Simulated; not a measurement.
# Changing one interface of Al/LiH/Al, part 4 of 6

The clean Al/LiH/Al junction against two with a changed interface. Both electrodes are Al fcc(111); the barrier is LiH rock salt(111) (H and H faces). In the first transport cell, after relaxation, the nearest pair of electrode and barrier is Al–H at 2.28 Å, at a slant, at the lower face and Al–H at 2.28 Å, at a slant, at the upper one. Added layers are forced onto the same net, whatever their own spacing. All share a net of side 2.835 Å, which strains the lower electrode by -0.8 % and the barrier by +0.0 %, against typed lattice constants near PBE's. The first steps treat the bulk electrodes alone.

PBE DFT, plane waves, PAW files (the session's first sound run).

So far, transmission at the Fermi level (a spin, zone mean): step 4 (transmission over a wide range of energy, inserted clean, atomic planes in the …) 0.00349; step 5 (conductance, inserted clean, atomic planes in the barrier 9) 0.00383.

## Step 6: Relaxing the interfaces, 18 atoms, inserted 1 monolayer of W at the left face

This step: PBE DFT, plane waves, PAW files.

System of this step: Al/1 monolayer of W/LiH/Al. The cell holds 18 atoms: 8 Al, 1 W, 5 H and 4 Li. Cell: a = 2.835 Å, b = 2.835 Å, c = 43.915 Å, α = 90.0°, β = 90.0°, γ = 120.0°. Vacuum lies along c.

The new interface needs a relaxation of its own, since bond lengths at the faces set the dipole and the overlap. A short slab in vacuum serves: only the barrier and the layers next to it are taken over, and later cells can add or drop layers in the barrier's middle. The dipole correction removes the field that unlike faces would set up across the vacuum.

Contents of input.yaml:

```yaml
crystal:
  lattice:
    - [2.835, 0.0, 0.0]
    - [-1.4175, 2.4551820197, 0.0]
    - [0.0, 0.0, 43.915077739]
  atoms:
    - { symbol: Al, position: [0.0, 0.0, 0.1821697789] }
    - { symbol: Al, position: [0.33333333, 0.66666667, 0.2355661134] }
    - { symbol: Al, position: [0.66666667, 0.33333333, 0.288962448] }
    - { symbol: Al, position: [0.0, 0.0, 0.3423587826] }
    - { symbol: W, position: [0.33333333, 0.66666667, 0.3963190127] }
    - { symbol: H, position: [0.66666667, 0.33333333, 0.4216895167] }
    - { symbol: Li, position: [0.0, 0.0, 0.4480524362] }
    - { symbol: H, position: [0.33333333, 0.66666667, 0.4744153557] }
    - { symbol: Li, position: [0.66666667, 0.33333333, 0.5007782752] }
    - { symbol: H, position: [0.0, 0.0, 0.5271411947] }
    - { symbol: Li, position: [0.33333333, 0.66666667, 0.5535041143] }
    - { symbol: H, position: [0.66666667, 0.33333333, 0.5798670338] }
    - { symbol: Li, position: [0.0, 0.0, 0.6062299533] }
    - { symbol: H, position: [0.33333333, 0.66666667, 0.6325928728] }
    - { symbol: Al, position: [0.66666667, 0.33333333, 0.6576412174] }
    - { symbol: Al, position: [0.0, 0.0, 0.711037552] }
    - { symbol: Al, position: [0.33333333, 0.66666667, 0.7644338866] }
    - { symbol: Al, position: [0.66666667, 0.33333333, 0.8178302211] }
kpoints:
  mp_grid: { grid: [12, 12, 1] }
scf:
  occupations: { method: fermi_dirac, width: 0.1 }
  max_iter: 150
hamiltonian:
  xc: pbe
efield:
  axis: 3
  dipole_correction: true
relax:
  f_tol: 0.04
  max_steps: 60
output:
  forces: true
```

Started as:

```sh
$ dft run input.yaml --threads 4 --pin off --max-ram 10240MiB --backend cpu --events-out ev --progress --plain --runs-dir out
```

Numbers of over 12 decimals in the logs are rounded to 6 here.

The log of the run:

```text
[...]
Crystal: 18 atoms, lattice volume = 305.668 Å³
Basis set: ecut = 420 eV, 6063 PW (Γ), exchange–correlation on 40×40×600 points (8 copies of the dense FFT grid, shifted against one another)
Bands: 46, of which v1, the nominal top of the filled ones, is band 28 counted from 1 (27 counted from 0)
Symmetry: 6 space group operations
[...]
k-points: 19 of 144 (time reversal used)
[...]
SCF iter   1: F=—  HF=-15584.127219 eV  |F-HF|=—  |Δ(HF+E_count)|=         —  Δρ=6.90e-3  dr2=3.90e1  ethr=1.77e-3  p=0.022 e·Å  D=1.30e-2 V/Å  ΔV_dip=-0.57 eV  dr2_dipole=4.57e1  V_vac-E_F(+/−)=3.62/4.20 eV  ⟨swp⟩=11.4  Hψ=5368  notcnv=0  defer=47
[...]
SCF iter   6: F=-15583.880409 eV  HF=-15583.880417 eV  |F-HF|=8.16e-6  |Δ(HF+E_count)|=   2.39e-6  Δρ=1.56e-5  dr2=5.28e-6  ethr=7.27e-8  p=0.001 e·Å  D=5.48e-4 V/Å  ΔV_dip=-0.02 eV  dr2_dipole=3.81e-6  V_vac-E_F(+/−)=4.23/4.25 eV  ⟨swp⟩=3.9  Hψ=3111  notcnv=0
[...]
SCF 1 converged in 6 iterations: F = -15583.880409 eV  dr2 = 5.28e-6
[...]
relax step   1: F+E_penalty+E_count = -15583.88040874 eV  Δ(F+E_penalty+E_count) = +0.000e0 eV  max|allowed force component| = 1.315e0 eV/Å  Δτ_max = 0.0000 Å  (6 SCF iters, dr2 threshold 4.00e-5 eV, accepted)
[...]
SCF iter   1: F=—  HF=-15584.182560 eV  |F-HF|=—  |Δ(HF+E_count)|=         —  Δρ=9.94e-3  dr2=2.15e0  ethr=3.10e-3  p=0.001 e·Å  D=5.48e-4 V/Å  ΔV_dip=-0.02 eV  dr2_dipole=2.77e-2  V_vac-E_F(+/−)=4.16/4.18 eV  ⟨swp⟩=5.0  Hψ=2908  notcnv=0  defer=56
[...]
SCF iter   6: F=-15583.988505 eV  HF=-15583.988509 eV  |F-HF|=4.32e-6  |Δ(HF+E_count)|=   1.92e-6  Δρ=1.96e-5  dr2=4.95e-6  ethr=1.82e-7  p=0.002 e·Å  D=9.13e-4 V/Å  ΔV_dip=-0.04 eV  dr2_dipole=7.31e-7  V_vac-E_F(+/−)=4.20/4.24 eV  ⟨swp⟩=3.9  Hψ=3130  notcnv=0
[...]
SCF 2 converged in 6 iterations: F = -15583.988505 eV  dr2 = 4.95e-6
[...]
relax step   2: F+E_penalty+E_count = -15583.98850467 eV  Δ(F+E_penalty+E_count) = -1.081e-1 eV  max|allowed force component| = 1.804e0 eV/Å  Δτ_max = 0.1951 Å  (6 SCF iters, dr2 threshold 1.00e-4 eV, accepted)
[...]
SCF iter   5: F=-15584.166217 eV  HF=-15584.166282 eV  |F-HF|=6.52e-5  |Δ(HF+E_count)|=   9.03e-6  Δρ=7.14e-5  dr2=7.21e-5  ethr=1.82e-7  p=0.003 e·Å  D=1.76e-3 V/Å  ΔV_dip=-0.08 eV  dr2_dipole=2.60e-6  V_vac-E_F(+/−)=4.16/4.24 eV  ⟨swp⟩=3.9  Hψ=3184  notcnv=0
[...]
SCF 3 converged in 5 iterations: F = -15584.166217 eV  dr2 = 7.21e-5
relax step   3: F+E_penalty+E_count = -15584.16621661 eV  Δ(F+E_penalty+E_count) = -1.777e-1 eV  max|allowed force component| = 2.908e-1 eV/Å  Δτ_max = 0.1926 Å  (5 SCF iters, dr2 threshold 1.00e-4 eV, accepted)
[...]
relax step   4: F+E_penalty+E_count = -15584.21322728 eV  Δ(F+E_penalty+E_count) = -4.701e-2 eV  max|allowed force component| = 1.587e-1 eV/Å  Δτ_max = 0.1943 Å  (6 SCF iters, dr2 threshold 5.29e-6 eV, accepted)
[...]
relax step   5: F+E_penalty+E_count = -15584.22894455 eV  Δ(F+E_penalty+E_count) = -1.572e-2 eV  max|allowed force component| = 1.039e-1 eV/Å  Δτ_max = 0.1117 Å  (7 SCF iters, accepted)
[...]
relax step   6: F+E_penalty+E_count = -15584.23112899 eV  Δ(F+E_penalty+E_count) = -2.184e-3 eV  max|allowed force component| = 2.924e-2 eV/Å  Δτ_max = 0.0524 Å  (5 SCF iters, dr2 threshold 3.22e-6 eV, accepted)
[...]
SCF iter   4: F=-15584.231131 eV  HF=-15584.231131 eV  |F-HF|=1.69e-9  |Δ(HF+E_count)|=   3.92e-9  Δρ=4.28e-7  dr2=2.28e-9  ethr=1.82e-10  p=0.009 e·Å  D=5.37e-3 V/Å  ΔV_dip=-0.24 eV  dr2_dipole=7.09e-10  V_vac-E_F(+/−)=4.00/4.23 eV  ⟨swp⟩=3.0  Hψ=2777  notcnv=0
[...]
SCF 7 converged in 4 iterations: F = -15584.231131 eV  dr2 = 2.28e-9
relax step   7: F+E_penalty+E_count = -15584.23113072 eV  Δ(F+E_penalty+E_count) = -1.734e-6 eV  max|allowed force component| = 2.933e-2 eV/Å  Δτ_max = 0.0000 Å  (4 SCF iters, accepted)
SCF converged after 4 iterations
Free energy (F): -15584.231131 eV
[...]
Internal energy: -15584.074545 eV  (E = F + TS)
E sigma→0 (E₀):  -15584.152838 eV
Entropy (-TS):   -0.156586 eV (-8.699 meV/atom)
Fermi energy:    4.065997 eV
Dipole field:    D = 0.005336 V/Å  (p = 0.009014 e·Å, saw-weighted, corrected)
Work function:   Φ+ = 3.9965 eV   Φ− = 4.2309 eV
[...]
--- Forces (eV/Å), atoms counted from 1 ---
  atom   1  Al     0.00000000    -0.00000000    -0.02351249
  atom   2  Al     0.00000000    -0.00000000     0.01720938
  atom   3  Al    -0.00000000     0.00000000    -0.00234260
  atom   4  Al     0.00000000     0.00000000     0.00029028
  atom   5  W      0.00000000    -0.00000000     0.01288985
  atom   6  H     -0.00000000    -0.00000000    -0.00719955
  atom   7  Li    -0.00000000     0.00000000    -0.01017112
  atom   8  H      0.00000000    -0.00000000     0.00516655
  atom   9  Li     0.00000000     0.00000000     0.00091490
  atom  10  H     -0.00000000    -0.00000000    -0.00797871
  atom  11  Li     0.00000000     0.00000000     0.00889176
  atom  12  H     -0.00000000    -0.00000000    -0.01550912
  atom  13  Li     0.00000000     0.00000000     0.02932915
  atom  14  H     -0.00000000    -0.00000000    -0.00614373
  atom  15  Al     0.00000000     0.00000000    -0.00113446
  atom  16  Al     0.00000000    -0.00000000    -0.00542446
  atom  17  Al     0.00000000    -0.00000000     0.00055913
  atom  18  Al     0.00000000     0.00000000     0.00415459
  max |Σ_I F_I| component: 1.07e-5 eV/Å
--- Relaxed structure (7 steps of the walk, 7 accepted, 0 SCFs on fresh bases) ---
  F+E_penalty+E_count = -15584.23113072 eV   max|allowed force component| = 2.933e-2 eV/Å
  atoms:
    - { symbol: Al, position: [-1.4510743313539278e-17, -4.1459266610112376e-18, 0.175906] }
    - { symbol: Al, position: [0.333333, 0.666667, 0.230522] }
    - { symbol: Al, position: [0.666667, 0.333333, 0.284681] }
[...]
- { symbol: W, position: [0.333333, 0.666667, 0.389560] }
    - { symbol: H, position: [0.666667, 0.333333, 0.414589] }
    - { symbol: Li, position: [-1.7788535414042623e-18, -5.082438689726421e-19, 0.447285] }
    - { symbol: H, position: [0.333333, 0.666667, 0.471679] }
    - { symbol: Li, position: [0.666667, 0.333333, 0.500343] }
    - { symbol: H, position: [-5.7399624194411855e-18, -1.6399892626974805e-18, 0.524664] }
    - { symbol: Li, position: [0.333333, 0.666667, 0.552885] }
    - { symbol: H, position: [0.666667, 0.333333, 0.577350] }
[...]
- { symbol: H, position: [0.333333, 0.666667, 0.629694] }
    - { symbol: Al, position: [0.666667, 0.333333, 0.668625] }
    - { symbol: Al, position: [2.7610343619584948e-17, 7.88866960559571e-18, 0.722955] }
    - { symbol: Al, position: [0.333333, 0.666667, 0.776105] }
    - { symbol: Al, position: [0.666667, 0.333333, 0.829650] }
```

The job ended after 35 s (4 threads of Arm Neoverse V1, shared host; peak memory 0.67 GiB).

Step by step:

| step | energy less that of the first step (eV) | largest force component (eV/Å) |
| --- | --- | --- |
| 1 | 0.0000 | 1.3150 |
| 2 | -0.1081 | 1.8045 |
| 3 | -0.2858 | 0.2908 |
| 4 | -0.3328 | 0.1587 |
| 5 | -0.3485 | 0.1039 |
| 6 | -0.3507 | 0.0292 |
| 7 | -0.3507 | 0.0293 |

Forces are held to the 6 operations that the run works with; a distortion that breaks them can't arise in this run.

The atoms that moved most (Å):

| atom | dx | dy | dz | length |
| --- | --- | --- | --- | --- |
| Al16 | 0.000 | 0.000 | 0.523 | 0.523 |
| Al18 | 0.000 | 0.000 | 0.519 | 0.519 |
| Al17 | 0.000 | 0.000 | 0.513 | 0.513 |
| Al15 | 0.000 | 0.000 | 0.482 | 0.482 |
| H6 | 0.000 | 0.000 | -0.312 | 0.312 |
| W5 | 0.000 | 0.000 | -0.297 | 0.297 |
| Al1 | 0.000 | 0.000 | -0.275 | 0.275 |
| Al2 | 0.000 | 0.000 | -0.222 | 0.222 |

Numbers from this step:

| Item | Value |
| --- | --- |
| free energy | -15584.2311 eV |
| Fermi energy | 4.066 eV |

The largest force component on a free atom ends at 0.029 eV/Å. At one or more of this run's solves the program warned of density in the dipole ramp over its bound, where dipole, forces and levels can be off.

(Part 4 of 6 ends here.)

[Logs are printed without paths, hosts, clocks, repeated set-up lines and the standing remarks that a program may print on its own settings, such as how far it seeks lower states.]

[Hosts, paths, dates, database ids (printed as entryN), source tags and the programs' standing remarks are cut or masked in the printed files.]
